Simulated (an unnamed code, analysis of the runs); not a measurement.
# From contact to tunnelling in a linear Fe chain, part 3 of 5

Aim: how does the conductance of a linear Fe chain fall as one bond is opened?

unnamed code; DFT PBE, plane waves, PAW; relaxation of a chain's period (the session's first sound run).

So far, conductance of the junction (G₀): step 4 (transmission, stretch of the bond -0.2 Å, k-mesh 1×1×5) 2.52. Also conductance of the lead as this run defines it (G₀): step 3 (bands of the perfect wire) 3.00.

**5. Transmission between the leads, stretch of the bond 0.3 Å, k-mesh 1×1×5**

Level of this step: DFT PBE, plane waves, PAW; transmission of a junction in a chain (unnamed code).

The bond is now opened by 0.3 Å, the other bonds kept.

The cell differs from the one that the last finished run ended in (c 26.991 → 27.491 Å).

The input, input.yaml:

```yaml
crystal:
  lattice:
    - [7.5, 0.0, 0.0]
    - [0.0, 7.5, 0.0]
    - [0.0, 0.0, 27.4913992144]
  atoms:
    - { symbol: Fe, position: [0.5, 0.5, 0.0], spin: 2.95 }
    - { symbol: Fe, position: [0.5, 0.5, 0.082423958], spin: 2.95 }
    - { symbol: Fe, position: [0.5, 0.5, 0.164847916], spin: 2.95 }
    - { symbol: Fe, position: [0.5, 0.5, 0.247271874], spin: 2.95 }
    - { symbol: Fe, position: [0.5, 0.5, 0.329695832], spin: 2.95 }
    - { symbol: Fe, position: [0.5, 0.5, 0.41211979], spin: 2.95 }
    - { symbol: Fe, position: [0.5, 0.5, 0.505456252], spin: 2.95 }
    - { symbol: Fe, position: [0.5, 0.5, 0.58788021], spin: 2.95 }
    - { symbol: Fe, position: [0.5, 0.5, 0.670304168], spin: 2.95 }
    - { symbol: Fe, position: [0.5, 0.5, 0.752728126], spin: 2.95 }
    - { symbol: Fe, position: [0.5, 0.5, 0.835152084], spin: 2.95 }
    - { symbol: Fe, position: [0.5, 0.5, 0.917576042], spin: 2.95 }
magnetization:
  spin_polarized: true
kpoints:
  mp_grid: { grid: [1, 1, 5] }
scf:
  occupations: { method: fermi_dirac, width: 0.05 }
hamiltonian:
  xc: pbe
output:
  transmission:
    e_range: [-2, 2]
    de: 0.035
    kmesh: [1, 1]
    reduced_basis: true
    leads: [[11, 0]]
  dos: { projected: true, e_range: [-4, 3] }
  write_potential: true
  write_density: true
  volumetric_format: npy
```

Command:

```bash
$ dft run input.yaml --threads 4 --pin off --max-ram 8192MiB --backend cpu --events-out ev --progress --plain --runs-dir out
```

Numbers of over 12 decimals in the logs are rounded to 6 here.

Log:

```text
[...]
Crystal: 12 atoms, lattice volume = 1546.391 Å³
Basis set: ecut = 420 eV, 30267 PW (Γ)
Bands: 137, of which v1, the nominal top of the filled ones, is band 96 counted from 1 (95 counted from 0)
Symmetry: 16 space group operations
[...]
k-points: 3 of 5
[...]
Starting moments: Σ|m| = 35.4 μB on 12 of 12 sites
[...]
SCF iter   1: F=—  HF=-53717.426027 eV  |F-HF|=—  |Δ(HF+E_count)|=         —  Δρ=3.18e-2 (↑3.18e-2 ↓2.16e-2)  dr2=1.77e1  dr2_m=7.21e0  M=41.235 μB ∫|m|=41.343 μB  β_m=0.30  ethr=3.10e-3  ⟨swp⟩=7.5  Hψ=3170  notcnv=0  defer=35
[...]
SCF iter  16: F=-53727.189911 eV  HF=-53727.189911 eV  |F-HF|=5.69e-9  |Δ(HF+E_count)|=   1.28e-9  Δρ=1.01e-6 (↑1.24e-7 ↓1.01e-6)  dr2=1.03e-8  dr2_m=3.92e-9  M=39.971 μB ∫|m|=40.223 μB  ethr=2.89e-11  ⟨swp⟩=13.3  Hψ=3803  notcnv=0
SCF 1 converged in 16 iterations: F = -53727.189911 eV  dr2 = 1.03e-8
[...]
transmission: 70 of 420 steps passed
transmission: 105 of 420 steps passed
[...]
transmission: 420 of 420 steps passed
Symmetry: 8 space group operations
[...]
SCF iter   4: F=—  HF=-53727.190028 eV  |F-HF|=—  |Δ(HF+E_count)|=   1.58e-3  Δρ=4.11e-4 (↑2.99e-5 ↓4.11e-4)  dr2=8.77e-3  dr2_m=5.27e-4  M=39.971 μB ∫|m|=40.223 μB  ethr=5.21e-7  ⟨swp⟩=1.0  Hψ=1675  notcnv=0
[...]
SCF converged after 16 iterations
Magnetization: 39.9705 μB (115.9853 up, 76.0147 down)
Absolute magnetization: 40.2225 μB (∫|ρ↑−ρ↓|, with the PAW one-centre terms)
[...]
Per-site moments (μB) at R_I (Å): [(2.969115, 0.934704), (2.959546, 0.934704), (2.974834, 0.934704), (2.957924, 0.934704), (2.967465, 0.934704), (3.026676, 0.934704), (3.026676, 0.934704), (2.967465, 0.934704), (2.957924, 0.934704), (2.974834, 0.934704), (2.959546, 0.934704), (2.969115, 0.934704)]
Free energy (F): -53727.189911 eV
[...]
Internal energy: -53726.956904 eV  (E = F + TS)
E sigma→0 (E₀):  -53727.073407 eV
Entropy (-TS):   -0.233008 eV (-19.417 meV/atom)
Fermi energy:    -1.888789 eV
[...]
--- Band table (eV; the first three rows and the last of 6) ---
  k-point 0 ↑: bands = [... 92 lower, -4.3591, -4.3439, -4.3435, -4.3435, -3.9976, -3.9881, -3.8581, -3.8581, ... 37 higher]
  k-point 1 ↑: bands = [... 92 lower, -4.3077, -4.2950, -4.2701, -4.2701, -4.0842, -3.9290, -3.9290, -3.8952, ... 37 higher]
  k-point 2 ↑: bands = [... 92 lower, -4.2456, -4.1778, -4.1655, -4.1655, -4.1346, -4.0352, -4.0352, -3.9365, ... 37 higher]
  k-point 2 ↓: bands = [... 92 lower, -1.3354, -1.3316, -1.2603, -1.2331, -1.1849, -1.1566, -1.1566, -1.1433, ... 37 higher]
--- Transmission ---
  basis      : 497 plane waves across, 35 finite elements along
  points     : 1, standing for a mesh of 1 x 1
[...]
filled         : 10.0 meV over the level at which it is neutral
    channels       : 1.000000e0 up, 5.000000e0 down
[...]
junction   : crystal 0 to crystal 0, -0.43 to 24.79 Å
    transmission   : 9.984764e-1 up, 3.727081e0 down
[...]
conductance    : 3.2132e14 S/m² at 300 K (3.2088e14 on every other energy)
[...]
resistance     : 2.1746e-5 Ω µm² beyond half of each lead's own
```

Wall time 4.1 min (4 threads of Arm Neoverse V2, shared host); peak memory 4.5 GiB; 15 min of CPU time.

This step gave:

```
energy at zero smearing                                       : -53727.0734 eV
total moment                                                  : 39.97 μB
absolute moment                                               : 40.22 μB
transmission at the energy nearest the Fermi level, spin up   : 0.9985
transmission at the energy nearest the Fermi level, spin down : 3.727
step of the lead's Hamiltonian                                : 9 meV
conductance of the lead as this run defines it                : 2.999 G₀
conductance of the junction                                   : 2.333 G₀
```

Table of transmission by energy, zero at the Fermi level:

```tsv
energy (eV)	spin up	spin down
-2.000	2.95	0.954
-1.895	2.72	0.955
-1.790	2.58	0.956
-1.685	2.54	0.959
-1.615	2.55	0.961
-1.510	2.55	0.964
-1.405	2.48	0.968
-1.300	2.28	0.972
-1.195	2.03	1.13
-1.090	1.69	1.59
-0.985	1.000	1.85
-0.915	1.000	2.05
-0.810	1	2.33
-0.705	1.000	2.52
-0.600	1.000	2.83
-0.495	1.000	3.01
-0.390	1.000	3.05
-0.285	0.999	3.05
-0.215	0.999	3.02
-0.110	0.999	3.72
-0.005	0.998	3.73
0.100	0.998	3.35
0.205	0.998	3.26
0.310	0.998	4.48
0.415	0.998	4.27
0.485	0.999	4.19
0.590	0.999	4.15
0.695	0.999	3.78
0.800	1.000	3.79
0.905	1.000	3.75
1.010	1	3.59
1.115	1.000	3.34
1.185	1.000	3.32
1.290	1.000	3.31
1.395	1.85	3.30
1.500	2.82	3.29
1.605	2.87	3.21
1.710	2.91	3.06
1.815	2.94	2.51
1.885	2.94	0.996
```

Projected DOS an atom over height of the atomic layer and energy from the Fermi level. Layers: Fe Fe Fe Fe Fe Fe Fe Fe Fe Fe Fe Fe (hydrogen named only where alone); broadened by a Gaussian of 0.15 eV, since few k-points sample the long cell.

Values in states/eV, 22 rows by 12 columns, each cell a mean:
```
0.82 0.91 0.88 0.97 1.13 0.84 0.84 1.13 0.97 0.88 0.91 0.82
1.44 1.37 1.35 1.36 1.67 1.21 1.21 1.67 1.36 1.35 1.37 1.44
2.01 1.93 1.91 1.84 2.20 1.90 1.90 2.20 1.84 1.91 1.93 2.01
2.42 2.77 2.45 2.56 2.49 2.77 2.77 2.49 2.56 2.45 2.77 2.42
2.70 2.64 2.74 2.69 2.47 3.29 3.29 2.47 2.69 2.74 2.64 2.70
2.35 2.12 2.43 2.24 1.98 2.74 2.74 1.98 2.24 2.43 2.12 2.35
1.87 1.91 1.89 1.87 1.79 2.20 2.20 1.79 1.87 1.89 1.91 1.87
1.42 1.41 1.34 1.52 1.45 1.64 1.64 1.45 1.52 1.34 1.41 1.42
1.40 1.36 1.52 1.28 1.40 1.49 1.49 1.40 1.28 1.52 1.36 1.40
1.73 1.78 1.58 1.58 1.75 1.42 1.42 1.75 1.58 1.58 1.78 1.73
2.59 2.69 2.77 3.07 2.58 1.49 1.49 2.58 3.07 2.77 2.69 2.59
1.92 1.78 1.71 2.10 2.16 1.32 1.32 2.16 2.10 1.71 1.78 1.92
1.16 1.39 1.00 0.94 1.52 1.29 1.29 1.52 0.94 1.00 1.39 1.16
1.11 1.17 1.30 0.90 1.13 1.49 1.49 1.13 0.90 1.30 1.17 1.11
1.35 1.11 1.45 1.28 1.07 1.77 1.77 1.07 1.28 1.45 1.11 1.35
2.15 2.25 2.14 2.29 2.22 2.21 2.21 2.22 2.29 2.14 2.25 2.15
3.38 3.37 3.29 3.27 3.42 2.75 2.75 3.42 3.27 3.29 3.37 3.38
3.80 3.72 3.76 3.77 3.64 4.17 4.17 3.64 3.77 3.76 3.72 3.80
3.32 3.34 3.38 3.45 3.34 4.45 4.45 3.34 3.45 3.38 3.34 3.32
2.32 2.17 2.39 2.34 2.20 2.31 2.31 2.20 2.34 2.39 2.17 2.32
0.80 0.79 0.83 0.68 0.59 0.52 0.52 0.59 0.68 0.83 0.79 0.80
0.20 0.35 0.27 0.16 0.27 0.32 0.32 0.27 0.16 0.27 0.35 0.20
```
Columns: height of the atomic layer (Å) from 0 to 25.2 (not evenly spaced); rows upwards: energy from the Fermi level (eV) from -3.98 to 1.47.

Site moment by atom:

```tsv
atom	site moment (μB)
Fe1	2.97
Fe2	2.96
Fe3	2.97
Fe4	2.96
Fe5	2.97
Fe6	3.03
Fe7	3.03
Fe8	2.97
Fe9	2.96
Fe10	2.97
Fe11	2.96
Fe12	2.97
```

The conductance is 2.33 G₀, with 1 spin-up and 5 spin-down channels open in the lead. The conductance is 0.93 times that of the last run that gave one. The lead's Hamiltonian steps by 9.0 meV, which the program lets pass, though it counts in the error estimate.

**6. Conductance and thermopower from T(E)**

This step: Landauer integrals over the computed T(E), interpolated linearly between its energies (analysis of the runs above).

Conductance and thermopower are moments of T(E) over the thermal window; sliding the window along E stands for a gate that leaves T(E) rigid.

Numbers from this step:

| Quantity | Value |
| --- | --- |
| conductance at 300 K, interpolated from T(E) | 2.330 G₀ |
| thermopower at 300 K | 1.521 μV/K |
| Lorenz number over L0 | 0.9700 |
| spin polarisation of the transmission | -57.68 % |

T(E) held rigid; rough near sharp steps of T(E). The conductance at 300 K by shift of the leads' level:

```tsv
shift of the leads' level (eV)	conductance at 300 K (G₀)
-1.65	1.75
-1.55	1.76
-1.45	1.74
-1.40	1.71
-1.30	1.63
-1.20	1.59
-1.10	1.62
-1.05	1.58
-0.95	1.50
-0.85	1.61
-0.75	1.72
-0.65	1.83
-0.60	1.90
-0.50	2.00
-0.40	2.02
-0.30	2.02
-0.20	2.04
-0.15	2.12
-0.05	2.33
0.05	2.28
0.15	2.15
0.20	2.21
0.30	2.63
0.40	2.66
0.50	2.60
0.60	2.54
0.65	2.46
0.75	2.39
0.85	2.39
0.95	2.34
1.05	2.23
1.10	2.19
1.20	2.16
1.30	2.18
1.40	2.63
1.45	2.93
1.55	3.05
1.65	3.02
```

T(E) held rigid; rough near sharp steps of T(E). Table of thermopower at 300 K by shift of the leads' level:

```tsv
shift of the leads' level (eV)	thermopower at 300 K (μV/K)
-1.6	-0.143
-1.4	2.77
-1.2	-1.22
-1.0	4.09
-0.8	-4.81
-0.6	-5.34
-0.4	-0.459
-0.2	-3.31
0.0	1.52
0.2	-8.64
0.4	2.24
0.6	4.00
0.8	0.0541
1.0	3.34
1.2	0.236
1.4	-18.3
1.6	0.696
```

The two levels move by half the bias each and T(E) is held rigid. Table of current from the zero-bias T(E) by bias:

```tsv
bias (V)	current from the zero-bias T(E) (μA)
0.000	0
0.100	18.0
0.200	35.6
0.300	52.5
0.400	68.9
0.500	85.7
0.600	103
0.700	122
0.800	140
0.900	158
1.000	176
1.100	193
1.200	211
1.300	228
1.400	244
1.500	260
1.600	276
1.700	292
1.800	307
1.900	322
2.000	337
```

By hand, Mott's formula: S = −(π²k²T/3e) d ln T/dE, and π²k²T/3e = 7.33 μV/K × eV at 300 K. The computed T is 4.67 at -0.075 eV and 4.53 at +0.065 eV (both spins added), so d ln T/dE ≈ -0.223 per eV and S ≈ 1.63 μV/K, against 1.52 from the integrals.

The thermopower is 1.52 μV/K. The Lorenz ratio is 0.97, where the Wiedemann-Franz law gives 1. Moving the level by up to 0.1 eV either way gives -6.6 to 4.4 μV/K.

**7. Transmission between the leads, stretch of the bond 0.7 Å, k-mesh 1×1×5**

This step: DFT PBE, plane waves, PAW; transmission of a junction in a chain (unnamed code).

The bond is now opened by 0.7 Å, the other bonds kept.

The cell differs from the one that the last finished run ended in (c 27.491 → 27.891 Å).

input.yaml, the sections that differ from step 5:

```yaml
crystal:
  lattice:
    - [7.5, 0.0, 0.0]
    - [0.0, 7.5, 0.0]
    - [0.0, 0.0, 27.8913992144]
  atoms:
    - { symbol: Fe, position: [0.5, 0.5, 0.0], spin: 2.95 }
    - { symbol: Fe, position: [0.5, 0.5, 0.081241888], spin: 2.95 }
    - { symbol: Fe, position: [0.5, 0.5, 0.162483776], spin: 2.95 }
    - { symbol: Fe, position: [0.5, 0.5, 0.243725664], spin: 2.95 }
    - { symbol: Fe, position: [0.5, 0.5, 0.324967552], spin: 2.95 }
    - { symbol: Fe, position: [0.5, 0.5, 0.406209441], spin: 2.95 }
    - { symbol: Fe, position: [0.5, 0.5, 0.512548671], spin: 2.95 }
    - { symbol: Fe, position: [0.5, 0.5, 0.593790559], spin: 2.95 }
    - { symbol: Fe, position: [0.5, 0.5, 0.675032448], spin: 2.95 }
    - { symbol: Fe, position: [0.5, 0.5, 0.756274336], spin: 2.95 }
    - { symbol: Fe, position: [0.5, 0.5, 0.837516224], spin: 2.95 }
    - { symbol: Fe, position: [0.5, 0.5, 0.918758112], spin: 2.95 }
# magnetization, kpoints, scf, hamiltonian, output: as in step 5
```

Log:

```text
[...]
Crystal: 12 atoms, lattice volume = 1568.891 Å³
Basis set: ecut = 420 eV, 30733 PW (Γ)
Bands: 137, of which v1, the nominal top of the filled ones, is band 96 counted from 1 (95 counted from 0)
Symmetry: 16 space group operations
[...]
k-points: 3 of 5
[...]
Starting moments: Σ|m| = 35.4 μB on 12 of 12 sites
[...]
filled         : 13.5 meV over the level at which it is neutral
    channels       : 1.000000e0 up, 5.000000e0 down
[...]
junction   : crystal 0 to crystal 0, -0.43 to 25.19 Å
    transmission   : 9.603786e-1 up, 1.987279e0 down
[...]
conductance    : 1.9639e14 S/m² at 300 K (1.9530e14 on every other energy)
[...]
resistance     : 5.3121e-4 Ω µm² beyond half of each lead's own
[key lines of the parts left out:]
SCF converged after 17 iterations
Magnetization: 40.1090 μB (116.0545 up, 75.9455 down)
Free energy (F): -53726.923356 eV
Fermi energy:    -1.913386 eV
```

It took 3.2 min on 4 threads; peak memory 4.5 GiB; 12 min of CPU time.

Transmission against energy, zero at the Fermi level:

```tsv
energy (eV)	spin up	spin down
-2.00	1.52	0.709
-1.90	1.40	0.715
-1.79	1.35	0.723
-1.69	1.36	0.734
-1.58	1.38	0.748
-1.48	1.39	0.766
-1.37	1.35	0.786
-1.23	1.24	0.816
-1.12	1.17	0.898
-1.02	1.04	0.968
-0.92	0.987	1.06
-0.81	0.986	1.24
-0.70	0.984	1.44
-0.60	0.982	1.57
-0.49	0.978	1.62
-0.39	0.974	1.61
-0.28	0.969	1.60
-0.18	0.965	1.57
-0.07	0.962	1.83
-0.01	0.960	1.99
0.07	0.960	1.72
0.17	0.960	1.55
0.28	0.962	1.97
0.38	0.965	2.10
0.48	0.970	2.08
0.59	0.975	2.03
0.69	0.980	2.02
0.80	0.985	2.11
0.91	0.990	2.13
1.01	0.993	2.09
1.11	0.996	2.04
1.22	0.998	2.06
1.36	0.999	2.12
1.47	2.00	2.16
1.57	2.18	2.18
1.68	2.37	2.16
1.78	2.52	2.06
1.89	2.61	0.998
1.99	2.66	2.23
```

The conductance is 1.43 G₀, with 1 spin-up and 5 spin-down channels open in the lead. The conductance is 0.61 times that of the last run that gave one. The lead's Hamiltonian steps by 17.6 meV, which the program lets pass, though it counts in the error estimate.

**8. Transmission, stretch of the bond 1.2 Å, k-mesh 1×1×5**

The bond is now opened by 1.2 Å, the other bonds kept.

The cell differs from the one that the last finished run ended in (c 27.891 → 28.391 Å).

input.yaml, the sections that differ from step 7:

```yaml
crystal:
  lattice:
    - [7.5, 0.0, 0.0]
    - [0.0, 7.5, 0.0]
    - [0.0, 0.0, 28.3913992144]
  atoms:
    - { symbol: Fe, position: [0.5, 0.5, 0.0], spin: 2.95 }
    - { symbol: Fe, position: [0.5, 0.5, 0.07981114], spin: 2.95 }
    - { symbol: Fe, position: [0.5, 0.5, 0.15962228], spin: 2.95 }
    - { symbol: Fe, position: [0.5, 0.5, 0.23943342], spin: 2.95 }
    - { symbol: Fe, position: [0.5, 0.5, 0.31924456], spin: 2.95 }
    - { symbol: Fe, position: [0.5, 0.5, 0.399055699], spin: 2.95 }
    - { symbol: Fe, position: [0.5, 0.5, 0.521133161], spin: 2.95 }
    - { symbol: Fe, position: [0.5, 0.5, 0.600944301], spin: 2.95 }
    - { symbol: Fe, position: [0.5, 0.5, 0.68075544], spin: 2.95 }
    - { symbol: Fe, position: [0.5, 0.5, 0.76056658], spin: 2.95 }
    - { symbol: Fe, position: [0.5, 0.5, 0.84037772], spin: 2.95 }
    - { symbol: Fe, position: [0.5, 0.5, 0.92018886], spin: 2.95 }
# magnetization, kpoints, scf, hamiltonian, output: as in step 7
```

Log:

```text
[...]
Crystal: 12 atoms, lattice volume = 1597.016 Å³
Basis set: ecut = 420 eV, 31255 PW (Γ)
Bands: 137, of which v1, the nominal top of the filled ones, is band 96 counted from 1 (95 counted from 0)
Symmetry: 16 space group operations
[...]
k-points: 3 of 5
[...]
Starting moments: Σ|m| = 35.4 μB on 12 of 12 sites
[...]
filled         : 19.5 meV over the level at which it is neutral
    channels       : 1.000000e0 up, 5.000000e0 down
[...]
junction   : crystal 0 to crystal 0, -0.43 to 25.69 Å
    transmission   : 7.915796e-1 up, 9.693435e-1 down
[...]
conductance    : 1.1907e14 S/m² at 300 K (1.1852e14 on every other energy)
[...]
resistance     : 2.9261e-3 Ω µm² beyond half of each lead's own
[key lines of the parts left out:]
SCF converged after 17 iterations
Magnetization: 40.1092 μB (116.0546 up, 75.9454 down)
Free energy (F): -53726.613601 eV
Fermi energy:    -1.935566 eV
```

It took 3 min on 4 threads; peak memory 5.4 GiB; 11 min of CPU time.

The conductance is 0.864 G₀, with 1 spin-up and 5 spin-down channels open in the lead. The conductance is 0.61 times that of the last run that gave one. The lead's Hamiltonian steps by 28.7 meV, which the program calls too much for a lead.

**9. The open system, stretch of the bond 1.8 Å, k-mesh 1×1×5**

The bond is now opened by 1.8 Å, the other bonds kept.

The cell differs from the one that the last finished run ended in (c 28.391 → 28.991 Å).

The input, input.yaml:

```yaml
crystal:
  lattice:
    - [7.5, 0.0, 0.0]
    - [0.0, 7.5, 0.0]
    - [0.0, 0.0, 28.9913992144]
  atoms:
    - { symbol: Fe, position: [0.5, 0.5, 0.0], spin: 2.95 }
    - { symbol: Fe, position: [0.5, 0.5, 0.078159385], spin: 2.95 }
    - { symbol: Fe, position: [0.5, 0.5, 0.15631877], spin: 2.95 }
    - { symbol: Fe, position: [0.5, 0.5, 0.234478155], spin: 2.95 }
    - { symbol: Fe, position: [0.5, 0.5, 0.31263754], spin: 2.95 }
    - { symbol: Fe, position: [0.5, 0.5, 0.390796925], spin: 2.95 }
    - { symbol: Fe, position: [0.5, 0.5, 0.53104369], spin: 2.95 }
    - { symbol: Fe, position: [0.5, 0.5, 0.609203075], spin: 2.95 }
    - { symbol: Fe, position: [0.5, 0.5, 0.68736246], spin: 2.95 }
    - { symbol: Fe, position: [0.5, 0.5, 0.765521845], spin: 2.95 }
    - { symbol: Fe, position: [0.5, 0.5, 0.84368123], spin: 2.95 }
    - { symbol: Fe, position: [0.5, 0.5, 0.921840615], spin: 2.95 }
magnetization:
  spin_polarized: true
kpoints:
  mp_grid: { grid: [1, 1, 5] }
scf:
  occupations: { method: fermi_dirac, width: 0.05 }
hamiltonian:
  xc: pbe
output:
  transmission:
    e_range: [-2, 2]
    de: 0.035
    kmesh: [1, 1]
    reduced_basis: true
    leads: [[11, 0]]
  dos: { projected: true, e_range: [-4, 3] }
  write_potential: true
  write_density: true
  volumetric_format: npy
  elf: true
```

Log:

```text
[...]
Crystal: 12 atoms, lattice volume = 1630.766 Å³
Basis set: ecut = 420 eV, 31825 PW (Γ)
Bands: 137, of which v1, the nominal top of the filled ones, is band 96 counted from 1 (95 counted from 0)
Symmetry: 16 space group operations
[...]
k-points: 3 of 5
[...]
Starting moments: Σ|m| = 35.4 μB on 12 of 12 sites
[...]
filled         : 24.5 meV over the level at which it is neutral
    channels       : 1.000000e0 up, 5.000000e0 down
[...]
junction   : crystal 0 to crystal 0, -0.43 to 26.29 Å
    transmission   : 4.714463e-1 up, 4.046692e-1 down
[...]
conductance    : 6.0203e13 S/m² at 300 K (6.0121e13 on every other energy)
[...]
resistance     : 1.0899e-2 Ω µm² beyond half of each lead's own
[key lines of the parts left out:]
SCF converged after 18 iterations
Magnetization: 40.0470 μB (116.0235 up, 75.9765 down)
Free energy (F): -53726.392545 eV
Fermi energy:    -1.956878 eV
```

The job ended after 3.3 min (4 threads; peak memory 5.5 GiB).

The conductance is 0.437 G₀, with 1 spin-up and 5 spin-down channels open in the lead. The conductance is 0.51 times that of the last run that gave one. The lead's Hamiltonian steps by 40.0 meV, which the program calls too much for a lead.

[end of part 3 of 5]

[Logs are printed without paths, hosts, clocks, repeated set-up lines and the standing remarks that a program may print on its own settings, such as how far it seeks lower states.]

[Hosts, paths, dates, database ids (printed as entryN), source tags and the programs' standing remarks are cut or masked in the printed files.]
